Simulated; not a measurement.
# 1T-ZrSe2 monolayer in a perpendicular field

What dipole does a perpendicular field induce in the 1T-ZrSe2 monolayer, and does the gap follow? A positive field points along +c.

Method: plane-wave DFT, PBE-D3(BJ), built-in PAW (set soft_1); PAW set soft_1.

This is a report of a sequence of runs, with most program output left out.

### 1. The structure

The cell holds 3 atoms: 2 Se and 1 Zr. Its edges and angles: a = 3.800 Å, b = 3.800 Å, c = 37.963 Å, α = 90.0°, β = 90.0°, γ = 120.0°. Vacuum lies along c.

As a file:

```cif
data_structure
_symmetry_space_group_name_H-M 'P 1'
_symmetry_Int_Tables_number 1
_cell_length_a 3.8000
_cell_length_b 3.8000
_cell_length_c 37.9633
_cell_angle_alpha 90.000
_cell_angle_beta 90.000
_cell_angle_gamma 120.000
_cell_volume 474.75
loop_
_atom_site_label
_atom_site_type_symbol
_atom_site_fract_x
_atom_site_fract_y
_atom_site_fract_z
_atom_site_occupancy
Se1 Se 0.66667 0.33333 0.45439 1
Zr2 Zr 0.00000 0.00000 0.50000 1
Se3 Se 0.33333 0.66667 0.54561 1
```

### 2. Relaxation

The starting cell is a guess, so the in-plane lattice and the atoms are relaxed first, with the slab cut off from its images along the normal.

Input file input.yaml:

```yaml
crystal:
  lattice:
    - [3.8, 0.0, 0.0]
    - [-1.9, 3.2908965344, 0.0]
    - [0.0, 0.0, 37.9633461679]
  atoms:
    - { symbol: Se, position: [0.6666666667, 0.3333333333, 0.4543856573] }
    - { symbol: Zr, position: [0.0, 0.0, 0.5] }
    - { symbol: Se, position: [0.3333333333, 0.6666666667, 0.5456143427] }
  periodic: [true, true, false]
kpoints:
  mp_grid: { grid: [12, 12, 1] }
hamiltonian:
  xc: pbe
  dispersion: d3bj
  pseudopotentials: { kind: paw, paw: { folder: soft_1 } }
scf:
  occupations: { method: fermi_dirac, width: 0.05 }
  convergence: { dr2_threshold: 1.0e-09 }
relax:
  f_tol: 0.004
  max_steps: 90
  cell: {}
output:
  write_potential: true
  write_density: true
  volumetric_format: npy
```

Launch:

```console
dft run input.yaml --threads 2 --pin off --max-ram 3072MiB --backend cpu --events-out ev --progress --plain --runs-dir out
```

Run time: 49 s. Hardware: 2 threads of Arm Neoverse V1, shared host; peak memory 0.74 GiB.

Step by step:

| step | energy less that of the first step (eV) | largest force component (eV/Å) | volume (Å³) |
| --- | --- | --- | --- |
| 1 | 0.0000 | 1.4190 | 474.75 |
| 2 | -0.2174 | 0.4614 | 470.16 |
| 3 | -0.2402 | 0.0385 | 467.06 |
| 4 | -0.2412 | 0.0077 | 464.51 |
| 5 | -0.2413 | 0.0006 | 463.50 |
| 6* | -0.2412 | 0.0006 | 463.50 |

Relaxation steps marked * repeat the geometry before them on a plane-wave basis chosen anew for their cell, so energy and pressure can jump there.

The run keeps the 12 symmetry operations that it works with, so distortions that break them were not tested.

| cell as run | before | after | change |
| --- | --- | --- | --- |
| a (Å) | 3.800 | 3.755 | -1.2 % |
| b (Å) | 3.800 | 3.755 | -1.2 % |

The atoms that moved most (Å, along periodic axes as changes of fractional coordinates times the final cell, across vacuum about the mean position):

| atom | dx | dy | dz | length |
| --- | --- | --- | --- | --- |
| Se1 | 0.000 | 0.000 | 0.138 | 0.138 |
| Se3 | 0.000 | 0.000 | -0.138 | 0.138 |

The relaxed structure:

```cif
data_structure
_symmetry_space_group_name_H-M 'P 1'
_symmetry_Int_Tables_number 1
_cell_length_a 3.7547
_cell_length_b 3.7547
_cell_length_c 37.9633
_cell_angle_alpha 90.000
_cell_angle_beta 90.000
_cell_angle_gamma 120.000
_cell_volume 463.50
loop_
_atom_site_label
_atom_site_type_symbol
_atom_site_fract_x
_atom_site_fract_y
_atom_site_fract_z
_atom_site_occupancy
Se1 Se 0.66667 0.33333 0.45802 1
Zr2 Zr 0.00000 0.00000 0.50000 1
Se3 Se 0.33333 0.66667 0.54198 1
```

Numbers from this step:

| Property | Result |
| --- | --- |
| energy at zero smearing | -15126.9160 eV |

The lattice constant a goes from 3.800 to 3.755 Å.

### 3. Atoms held, field 0

A sawtooth potential applies the field, turning back in the middle of the vacuum. With the dipole correction the typed value is the field outside the slab. The induced dipole is small, so the SCF threshold is tight.

The cell differs from the one that the last finished run ended in (c 37.963 → 21.188 Å).

Input file input.yaml:

```yaml
crystal:
  lattice:
    - [3.7547025168, 0.0, 0.0]
    - [-1.8773512584, 3.2516677632, 0.0]
    - [0.0, 0.0, 21.187681902]
  atoms:
    - { symbol: Se, position: [0.6666666667, 0.3333333333, 0.4247751142] }
    - { symbol: Zr, position: [0.0, 0.0, 0.5] }
    - { symbol: Se, position: [0.3333333333, 0.6666666667, 0.5752248858] }
kpoints:
  mp_grid: { grid: [12, 12, 1] }
  band_path:
    path: [[0, 0, 0], [0.5, 0, 0], [0.33333333, 0.33333333, 0], [0, 0, 0]]
    npoints: 16
hamiltonian:
  xc: pbe
  dispersion: d3bj
  pseudopotentials: { kind: paw, paw: { folder: soft_1 } }
scf:
  occupations: { method: fermi_dirac, width: 0.02585 }
  convergence: { dr2_threshold: 1.0e-10 }
efield:
  axis: 3
  dipole_correction: true
  ramp_position: 0.97
  ramp_width: 0.06
  amplitude: 0
output:
  dos: { projected: true, e_range: [-6, 5] }
  write_potential: true
  write_density: true
  volumetric_format: npy
  elf: true
```

It took 15 s on 2 threads; peak memory 0.53 GiB.

This step gave:

```
dipole along the normal            : -9.23e-7 e·Å
gap along the path                 : 0.3794 eV
smallest direct gap along the path : 1.101 eV
ionisation energy, upper face      : 5.520 eV
electron affinity, upper face      : 5.141 eV
gap, the smaller of path and mesh  : 0.3794 eV
```

Running mean over a fixed 2.5 Å (it still follows the layers) of the planar mean; the ramp of the sawtooth is left out. Electron's electrostatic potential energy less the Fermi level against z:

| z (Å) | electron's electrostatic potential energy less the Fermi level (eV) |
| --- | --- |
| 3.0 | 5.34 |
| 3.5 | 5.34 |
| 4.0 | 5.34 |
| 4.5 | 5.34 |
| 5.0 | 5.34 |
| 5.5 | 5.33 |
| 6.0 | 5.31 |
| 6.5 | 5.21 |
| 7.0 | 4.74 |
| 7.5 | 3.55 |
| 8.0 | 2.16 |
| 8.5 | 0.298 |
| 9.0 | -2.23 |
| 9.5 | -5.21 |
| 10.0 | -7.05 |
| 10.5 | -7.74 |
| 11.0 | -7.41 |
| 11.5 | -6.08 |
| 12.0 | -3.38 |
| 12.5 | -0.539 |
| 13.0 | 1.52 |
| 13.5 | 3.06 |
| 14.0 | 4.35 |
| 14.5 | 5.11 |
| 15.0 | 5.29 |
| 15.5 | 5.33 |
| 16.0 | 5.34 |
| 16.5 | 5.34 |
| 17.0 | 5.34 |
| 17.5 | 5.34 |
| 18.0 | 5.34 |

The density of states has structure finer than the step of the table below, so its rows give means over 0.25 eV, whole bins alone (the curve runs from -6 to 2.19 eV). Peaks (eV: height): -3.790: 4.77, -3.490: 10.1, -2.800: 13.7, -2.640: 17.8, -2.440: 5.49, -1.750: 6.51, 1.000: 3.74.

Table of density of states by energy, zero at the Fermi level of the run, which the smearing sets inside the gap; means over each step:

| energy (eV) | density of states (states/eV a cell) |
| --- | --- |
| -5.00 | 0 |
| -4.75 | 0.430 |
| -4.50 | 1.20 |
| -4.25 | 2.07 |
| -4.00 | 2.51 |
| -3.75 | 3.16 |
| -3.50 | 5.48 |
| -3.25 | 0.846 |
| -3.00 | 3.03 |
| -2.75 | 6.81 |
| -2.50 | 6.11 |
| -2.25 | 2.00 |
| -2.00 | 1.91 |
| -1.75 | 3.55 |
| -1.50 | 3.22 |
| -1.25 | 2.90 |
| -1.00 | 2.18 |
| -0.75 | 0.663 |
| -0.50 | 0.319 |
| -0.25 | 0.107 |
| 0.00 | 0 |
| 0.25 | 0.468 |
| 0.50 | 1.32 |
| 0.75 | 1.59 |
| 1.00 | 2.70 |
| 1.25 | 1.63 |
| 1.50 | 1.51 |
| 1.75 | 2.08 |
| 2.00 | 2.36 |

Projected DOS per atom over height of the atomic layer and energy from the Fermi level. Layers: Se Zr Se from below.

Values in states/eV, 22 rows by 3 columns, each cell a mean:
```
0.32 1.87 0.32
0.24 1.30 0.24
0.17 1.27 0.17
0.21 1.79 0.21
0.14 0.97 0.14
0.02 0.15 0.02
0.05 0.01 0.05
0.16 0.07 0.16
0.88 0.16 0.88
1.33 0.34 1.33
1.50 0.40 1.50
0.72 0.33 0.72
1.89 1.69 1.89
1.67 1.53 1.67
0.36 0.35 0.36
1.92 1.14 1.92
0.89 0.80 0.89
0.57 0.57 0.57
0.20 0.23 0.20
0.00 0.00 0.00
0.00 0.00 0.00
0.00 0.00 0.00
```
Columns: height of the atomic layer (Å) from 9 to 12.2; rows upwards: energy from the Fermi level (eV) from -5.96 to 2.14.

The electronic bands at the labelled points (eV, zero at the Fermi level of the run, which the smearing sets inside the gap):

| point | band 19 | band 20 | band 21 | band 22 | band 23 | band 24 | band 25 | band 26 |
| --- | --- | --- | --- | --- | --- | --- | --- | --- |
| Γ | -2.69 | -1.43 | -0.18 | -0.18 | 0.92 | 0.92 | 1.44 | 4.29 |
| halfway | -2.77 | -2.53 | -1.15 | -1.07 | 0.60 | 2.04 | 2.25 | 3.50 |
| M | -2.84 | -2.66 | -1.76 | -1.24 | 0.20 | 2.47 | 2.86 | 4.58 |
| halfway | -2.75 | -2.62 | -2.31 | -1.83 | 1.01 | 2.42 | 2.57 | 3.97 |
| K | -3.68 | -2.38 | -2.38 | -2.24 | 1.72 | 2.23 | 2.23 | 4.24 |
| halfway | -3.08 | -2.30 | -1.96 | -1.07 | 1.19 | 1.57 | 2.59 | 3.56 |
| Γ | -2.69 | -1.43 | -0.18 | -0.18 | 0.92 | 0.92 | 1.44 | 4.29 |

Electrostatic potential energy in the ca plane at fractional y = 0.000, with atoms of Zr within 0.2 Å of it. With pseudopotentials it is smooth inside the atoms' cores, unlike the true potential.

Ten even steps from '0' (-38 eV) to '9' (4 eV), each cell a mean:
```
99999999999999999999872000058999999999999999
99999999999999999999985100378999999999999999
99999999999999999999887655788999999999999999
99999999999999999998888888888899999999999999
99999999999999999998788999888889999999999999
99999999999999999998888888888889999999999999
99999999999999999999888777888899999999999999
99999999999999999999986312578999999999999999
99999999999999999999873000168999999999999999
99999999999999999999861000048999999999999999
```
Columns run along c (16.0 Å, from fractional 0.08 to 0.84 of the cell; values clipped at the 3rd and 97th percentile), rows up along a (3.8 Å). Atoms in or near the plane, at fractional coordinates: Zr at (0.50, 0.00).

ELF in the ca plane at fractional y = 0.000, with atoms of Zr within 0.2 Å of it. It is the smooth field of the valence electrons, not physical close to the nuclei.

Ten even steps from '0' (0.00) to '9' (0.76), each cell a mean:
```
00000000000000000001116968930110000000000000
00000000000000000123323899623431000000000000
00000000000000002367763233257764210000000000
00000000000000014689996312589997521000000000
00000000000000125899998524799998631000000000
00000000000000025799997423699998631000000000
00000000000000013578985211368986410000000000
00000000000000001245533576335643100000000000
00000000000000000012215999821210000000000000
00000000000000000000017936930000000000000000
```
Columns run along c (16.0 Å, from fractional 0.08 to 0.84 of the cell), rows up along a (3.8 Å). Atoms in or near the plane, at fractional coordinates: Zr at (0.50, 0.00).

Valence density in the ca plane at fractional y = 0.000, with atoms of Zr within 0.2 Å of it. It is the smooth field of the valence electrons, not physical close to the nuclei.

Values in e/Å³, 6 rows by 16 columns, each cell a mean:
```
0.0 0.0 0.0 0.0 0.0 0.0 0.0 0.1 2.3 2.2 0.1 0.0 0.0 0.0 0.0 0.0
0.0 0.0 0.0 0.0 0.0 0.0 0.1 0.2 0.4 0.4 0.2 0.1 0.0 0.0 0.0 0.0
0.0 0.0 0.0 0.0 0.0 0.0 0.1 0.3 0.2 0.2 0.3 0.1 0.0 0.0 0.0 0.0
0.0 0.0 0.0 0.0 0.0 0.0 0.1 0.3 0.2 0.2 0.3 0.1 0.0 0.0 0.0 0.0
0.0 0.0 0.0 0.0 0.0 0.0 0.1 0.2 0.9 0.8 0.2 0.0 0.0 0.0 0.0 0.0
0.0 0.0 0.0 0.0 0.0 0.0 0.0 0.1 2.7 2.6 0.1 0.0 0.0 0.0 0.0 0.0
```
Columns run along c (16.0 Å, from fractional 0.08 to 0.84 of the cell), rows up along a (3.8 Å). Atoms in or near the plane, at fractional coordinates: Zr at (0.50, 0.00).

The gap is 0.38 eV, with the valence edge 5.52 eV and the conduction edge 5.14 eV under the upper vacuum level.

### 4. Atoms held, field 0.1 V/Å

input.yaml: that of step 3 with these lines changed.

```diff
@@ -24,7 +24,6 @@
   dipole_correction: true
-  ramp_position: 0.97
-  ramp_width: 0.06
-  amplitude: 0
+  ramp_position: 0.9481
+  ramp_width: 0.1038
+  amplitude: 0.1
 output:
-  dos: { projected: true, e_range: [-6, 5] }
   write_potential: true
@@ -32,2 +31 @@
   volumetric_format: npy
-  elf: true
```

It took 15 s on 2 threads; peak memory 0.47 GiB; 30 s of CPU time.

The dipole is 0.0355 e·Å, and the gap 0.379 eV.

### 5. Atoms held, field -0.1 V/Å

input.yaml: that of step 4 with these lines changed.

```diff
@@ -26,3 +26,3 @@
   ramp_width: 0.1038
-  amplitude: 0.1
+  amplitude: -0.1
 output:
```

The job ended after 16 s (2 threads; peak memory 0.48 GiB; 31 s of CPU time).

The dipole is -0.0355 e·Å, and the gap 0.379 eV.

### 6. Response, atoms held

This step: plane-wave DFT, PBE-D3(BJ), built-in PAW (set soft_1); response to a field along the normal, atoms held; PAW set soft_1.

The dipoles give the slope, and the difference of two potentials shows where the field is screened.

Numbers from this step:

| Quantity | Value |
| --- | --- |
| equivalent conductor thickness p/(ε₀AE) | 5.265 Å |
| distance between the outer atoms | 3.188 Å |

Table of dipole of the cell by applied field:

| applied field (V/Å) | dipole of the cell (e·Å) |
| --- | --- |
| -0.1000 | -0.0355 |
| 0.0000 | -9.2e-7 |
| 0.1000 | 0.0355 |

Local field over the applied field, running mean. From the potentials at -0.1 and 0.1 V/Å; running mean over 2.5 Å. Table of local field over applied field by z:

z (Å), local field over applied field and a bar:
```
      4.5      0.999 ##############################
      5.0      0.996 ##############################
      5.5      0.989 ##############################
      6.0      0.969 #############################
      6.5      0.917 ###########################
      7.0      0.810 ########################
      7.5      0.650 ###################
      8.0      0.472 #############
      8.5      0.298 ########
      9.0      0.157 ####
      9.5      0.081 #
     10.0      0.054 
     10.5      0.043 
     11.0      0.048 
     11.5      0.067 #
     12.0      0.120 ##
     12.5      0.238 ######
     13.0      0.406 ###########
     13.5      0.584 #################
     14.0      0.755 ######################
     14.5      0.884 ##########################
     15.0      0.955 #############################
     15.5      0.984 ##############################
     16.0      0.995 ##############################
     16.5      0.998 ##############################
     17.0      0.999 ##############################
```

Electrons, planar mean, per unit field. Table of induced electron density by z:

z (Å), induced electron density (e/Å³ per V/Å) and a bar from the least value:
```
      4.5    0.00000 ###############
      5.0    0.00001 ###############
      5.5    0.00005 ###############
      6.0    0.00014 ###############
      6.5    0.00041 ################
      7.0    0.00108 ###################
      7.5    0.00244 #########################
      8.0    0.00369 ##############################
      8.5    0.00208 #######################
      9.0    0.00061 #################
      9.5    0.00049 #################
     10.0   -0.00073 ############
     10.5   -0.00018 ##############
     11.0    0.00073 ##################
     11.5   -0.00009 ##############
     12.0   -0.00052 ############
     12.5   -0.00122 #########
     13.0   -0.00348 
     13.5   -0.00306 ##
     14.0   -0.00150 ########
     14.5   -0.00059 ############
     15.0   -0.00021 ##############
     15.5   -0.00007 ##############
     16.0   -0.00002 ##############
     16.5   -0.00001 ###############
     17.0    0.00000 ###############
```

The smaller of the gaps on the path and on the k-mesh, counted as 0 under 0.03 eV. The gap stays at 0.379 eV for applied field from -0.1 to 0.1 V/Å.

By hand: between -0.1 and 0.1 V/Å the dipole changes by 0.07105 e·Å, a slope of 0.3553 e·Å²/V. A perfect conductor of thickness t has p = ε₀AEt, so t = 180.95 × 0.3553 / 12.209 = 5.27 Å (e/ε₀ = 180.95 V·Å, A in Å²).

The induced dipole is that of a conductor 5.27 Å thick.

### 7. Outcome

| Quantity | Value |
| --- | --- |
| gap without field | 0.379 eV |
| ionisation energy, upper face | 5.52 eV |
| electron affinity, upper face | 5.14 eV |
| equivalent conductor thickness, atoms held | 5.27 Å |

In words: The induced dipole equals that of a perfect conductor 5.27 Å thick, while the outer atoms lie 3.19 Å apart; an out-of-plane ε follows only once a thickness t is chosen, by 1 − 1/ε = 5.27 Å / t. The gap stays within 0.01 eV of 0.38 eV over the fields run, up to 0.1 V/Å in size. Semilocal functionals give gaps that are too small, and excitons are not included. Spin-orbit coupling is left out.

[Logs are printed without paths, hosts, clocks, repeated set-up lines and the standing remarks that a program may print on its own settings, such as how far it seeks lower states.]

[Hosts, paths, dates, database ids (printed as entryN), source tags and the programs' standing remarks are cut or masked in the printed files.]

[Maps of the electrostatic potential energy from the program leave out the sawtooth potential of an applied field or a dipole correction, so their vacuum need not be flat; planar profiles and work functions include it.]

[The density of states shown here was stored with 400 of the rows of the run's finer table, so its peaks can read low, often by over a quarter, or be missed, and its means over a window can be off by a tenth or more.]
